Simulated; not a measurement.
# B on Pt(111): change of the work function, part 4 of 4

Aim: the work function of Pt(111) at several coverages of B (fcc site), and the dipole that each adsorbate carries.

Plane-wave DFT, PBE, built-in PAW.

So far, work function, upper face (eV): step 2 (the clean slab) 5.70; step 3 (37 atoms, coverage 0.111 ML, cell 3x3) 5.60; step 4 (17 atoms, coverage 0.25 ML, cell 2x2) 5.48.

### 5. The covered slab, k-mesh 6×6×1, coverage 0.5 ML (continued)

The density of states has structure finer than the step of the table below, so its rows give means over 0.5 eV, whole bins alone (the curve runs from -8 to 1.98 eV). Peaks (eV: height): -4.72: 52.4, -3.64: 35.1, -3.52: 35.2, -3.16: 40.6, -2.98: 39.6, -1.59: 36.4, -0.45: 36.7.

Table of density of states by energy, zero at the Fermi level; means over each step:

energy (eV), density of states (states/eV a cell) and a bar:
```
     -7.5        2.4 
     -7.0        6.2 ####
     -6.5       12.4 ###########
     -6.0       18.9 ##################
     -5.5       23.2 #######################
     -5.0       17.9 #################
     -4.5       23.4 #######################
     -4.0       26.6 ##########################
     -3.5       27.0 ###########################
     -3.0       30.0 ##############################
     -2.5       22.8 ######################
     -2.0       24.0 #######################
     -1.5       27.1 ###########################
     -1.0       18.5 ##################
     -0.5       26.4 ##########################
      0.0       23.3 #######################
      0.5        8.7 #######
      1.0        7.3 #####
      1.5        6.0 ####
```

The relaxation took 7 steps and lowered the energy by 1.9 eV; the largest force on the free atoms ends at 0.0075 eV/Å.

The covered face has 5.00 eV, -0.70 eV against the clean one; the bare back face has moved by +0.03 eV, a measure of how thin the slab is.

### 6. Adsorbate added, k-mesh 12×12×1, coverage 1 ML

System of this step: BPt4 (B/Pt(111)). The cell holds 5 atoms: 4 Pt and 1 B. Cell: a = 2.772 Å, b = 2.772 Å, c = 26.510 Å, α = 90.0°, β = 90.0°, γ = 60.0°. Vacuum lies along c.

Another coverage, to see how the dipoles act on each other as their distance changes.

Contents of input.yaml:

```yaml
crystal:
  lattice:
    - [2.7718585823, 0.0, 0.0]
    - [1.3859292911, 2.4004999479, 0.0]
    - [0.0, 0.0, 26.5097656666]
  atoms:
    - { symbol: Pt, position: [0.0, 0.0, 0.3394975313] }
    - { symbol: Pt, position: [0.3333333333, 0.3333333333, 0.4248703364] }
    - { symbol: Pt, position: [0.6666666667, 0.6666666667, 0.5118857979] }
    - { symbol: Pt, position: [0.0, 0.0, 0.5999861958] }
    - { symbol: B, position: [0.3333333333, 0.3333333333, 0.6605024687] }
kpoints:
  mp_grid: { grid: [12, 12, 1] }
hamiltonian:
  xc: pbe
scf:
  occupations: { method: fermi_dirac, width: 0.1 }
  convergence: { dr2_threshold: 1.0e-08 }
efield:
  axis: 3
  dipole_correction: true
  ramp_position: 0.97
  ramp_width: 0.06
relax:
  f_tol: 0.02
  max_steps: 60
  constraints: [{ sites: [0, 1] }]
output:
  write_potential: true
  write_density: true
  volumetric_format: npy
```

Started as:

```console
> dft run input.yaml --threads 4 --pin off --max-ram 16384MiB --backend cpu --events-out ev --progress --plain --runs-dir out
```

Numbers of over 12 decimals in the logs are rounded to 6 here.

What it wrote:

```text
[...]
Crystal: 5 atoms, lattice volume = 176.392 Å³
Basis set: ecut = 420 eV, 3473 PW (Γ), exchange–correlation on 40×40×360 points (8 copies of the dense FFT grid, shifted against one another)
Bands: 45, of which v1, the nominal top of the filled ones, is band 38 counted from 1 (37 counted from 0)
Symmetry: 6 space group operations
[...]
--- Relaxed structure (4 steps of the walk, 4 accepted, 0 SCFs on fresh bases) ---
  F+E_penalty+E_count = -50245.51930326 eV   max|allowed force component| = 9.365e-3 eV/Å
  atoms:
[...]
- { symbol: Pt, position: [0.333333, 0.333333, 0.4248703364] }
    - { symbol: Pt, position: [0.666667, 0.666667, 0.513542] }
[...]
- { symbol: B, position: [0.333333, 0.333333, 0.654640] }
[key lines of the parts left out:]
SCF converged after 9 iterations
Free energy (F): -50245.519303 eV
Fermi energy:    5.298730 eV
Dipole field:    D = 0.040151 V/Å  (p = 0.039139 e·Å, saw-weighted, corrected)
Work function:   Φ+ = 4.6642 eV   Φ− = 5.7286 eV
```

Run time: 19 s. Hardware: 4 threads of Arm Neoverse V1, shared host; peak memory 0.51 GiB; 76 s of CPU time.

Step by step:

| step | energy less that of the first step (eV) | largest force component (eV/Å) |
| --- | --- | --- |
| 1 | 0.0000 | 2.1272 |
| 2 | -0.2061 | 0.9716 |
| 3 | -0.3074 | 0.0574 |
| 4 | -0.3077 | 0.0094 |

Forces are held to the 6 operations that the run works with; a distortion that breaks them can't arise in this run.

The atoms that moved most (Å):

| atom | dx | dy | dz | length |
| --- | --- | --- | --- | --- |
| Pt4 | 0.000 | 0.000 | 0.179 | 0.179 |
| B5 | 0.000 | 0.000 | -0.155 | 0.155 |
| Pt3 | 0.000 | 0.000 | 0.044 | 0.044 |

The relaxed structure:

```cif
data_structure
_symmetry_space_group_name_H-M 'P 1'
_symmetry_Int_Tables_number 1
_cell_length_a 2.7719
_cell_length_b 2.7719
_cell_length_c 26.5098
_cell_angle_alpha 90.000
_cell_angle_beta 90.000
_cell_angle_gamma 60.000
_cell_volume 176.39
loop_
_atom_site_label
_atom_site_type_symbol
_atom_site_fract_x
_atom_site_fract_y
_atom_site_fract_z
_atom_site_occupancy
Pt1 Pt 0.00000 0.00000 0.33950 1
Pt2 Pt 0.33333 0.33333 0.42487 1
Pt3 Pt 0.66667 0.66667 0.51354 1
Pt4 Pt 0.00000 0.00000 0.60673 1
B5 B 0.33333 0.33333 0.65464 1
```

Running mean over 2.263 Å of the planar mean; the ramp of the sawtooth is left out. The electron's electrostatic potential energy less the Fermi level by z:

| z (Å) | electron's electrostatic potential energy less the Fermi level (eV) |
| --- | --- |
| 4 | 5.73 |
| 5 | 5.72 |
| 6 | 5.67 |
| 7 | 4.64 |
| 8 | -4.93 |
| 9 | -11.6 |
| 10 | -12.0 |
| 11 | -12.1 |
| 12 | -11.4 |
| 13 | -11.5 |
| 14 | -11.6 |
| 15 | -10.3 |
| 16 | -14.4 |
| 17 | -13.1 |
| 18 | -2.59 |
| 19 | 3.45 |
| 20 | 4.58 |
| 21 | 4.66 |
| 22 | 4.66 |
| 23 | 4.66 |

The relaxation took 4 steps and lowered the energy by 0.31 eV; the largest force on the free atoms ends at 0.0094 eV/Å.

The covered face has 4.66 eV, -1.04 eV against the clean one; the bare back face has moved by +0.06 eV, a measure of how thin the slab is.

### 7. Work function against coverage

This step: plane-wave DFT, PBE, built-in PAW; work function against coverage.

The runs are now put side by side.

This step gave:

| Quantity | Value |
| --- | --- |
| work function of the clean face | 5.703 eV |
| largest change of the work function | -1.039 eV |

The work function of the covered face by coverage:

| coverage (adsorbates/nm²) | work function of the covered face (eV) |
| --- | --- |
| 0.00 | 5.70 |
| 1.67 | 5.60 |
| 3.76 | 5.48 |
| 7.51 | 5.00 |
| 15.03 | 4.66 |

The dipole per adsorbate comes from the change of the cell's dipole. Coverage, by row:

| coverage (1/nm²) | coverage (ML) | work function (eV) | change (eV) | dipole per adsorbate, positive end outwards (debye) | mean height of the added atoms over the highest substrate atom (Å) |
| --- | --- | --- | --- | --- | --- |
| 1.67 | 0.1111 | 5.601 | -0.1019 | 0.155 | 1.029 |
| 3.757 | 0.25 | 5.48 | -0.2231 | 0.159 | 1.094 |
| 7.514 | 0.5 | 5.003 | -0.7001 | 0.259 | 1.059 |
| 15.03 | 1 | 4.664 | -1.039 | 0.194 | 1.27 |

### 8. What came out

| Property | Result |
| --- | --- |
| work function of the clean face | 5.70 eV |
| work function at 0.11 ML | 5.60 eV |
| work function at 0.25 ML | 5.48 eV |
| work function at 0.5 ML | 5.00 eV |
| work function at 1 ML | 4.66 eV |
| dipole per adsorbate at 0.11 ML, positive end outwards | 0.15 D |

At the lowest coverage B changes the work function of Pt(111) by under 0.15 eV, within the error of so thin a slab; the largest change, -1.04 eV, comes at higher coverage. The slab has 4 layers, at the tabulated experimental lattice constant, one starting site was run, and quantum-size effects of a slab this thin can reach one or two tenths of an eV.

[Logs are printed without paths, hosts, clocks, repeated set-up lines and the standing remarks that a program may print on its own settings, such as how far it seeks lower states.]

[Hosts, paths, dates, database ids (printed as entryN), source tags and the programs' standing remarks are cut or masked in the printed files.]

[Maps of the electrostatic potential energy from the program leave out the sawtooth potential of an applied field or a dipole correction, so their vacuum need not be flat; planar profiles and work functions include it.]

[The density of states shown here was stored with 400 of the rows of the run's finer table, so its peaks can read low, often by over a quarter, or be missed, and its means over a window can be off by a tenth or more.]
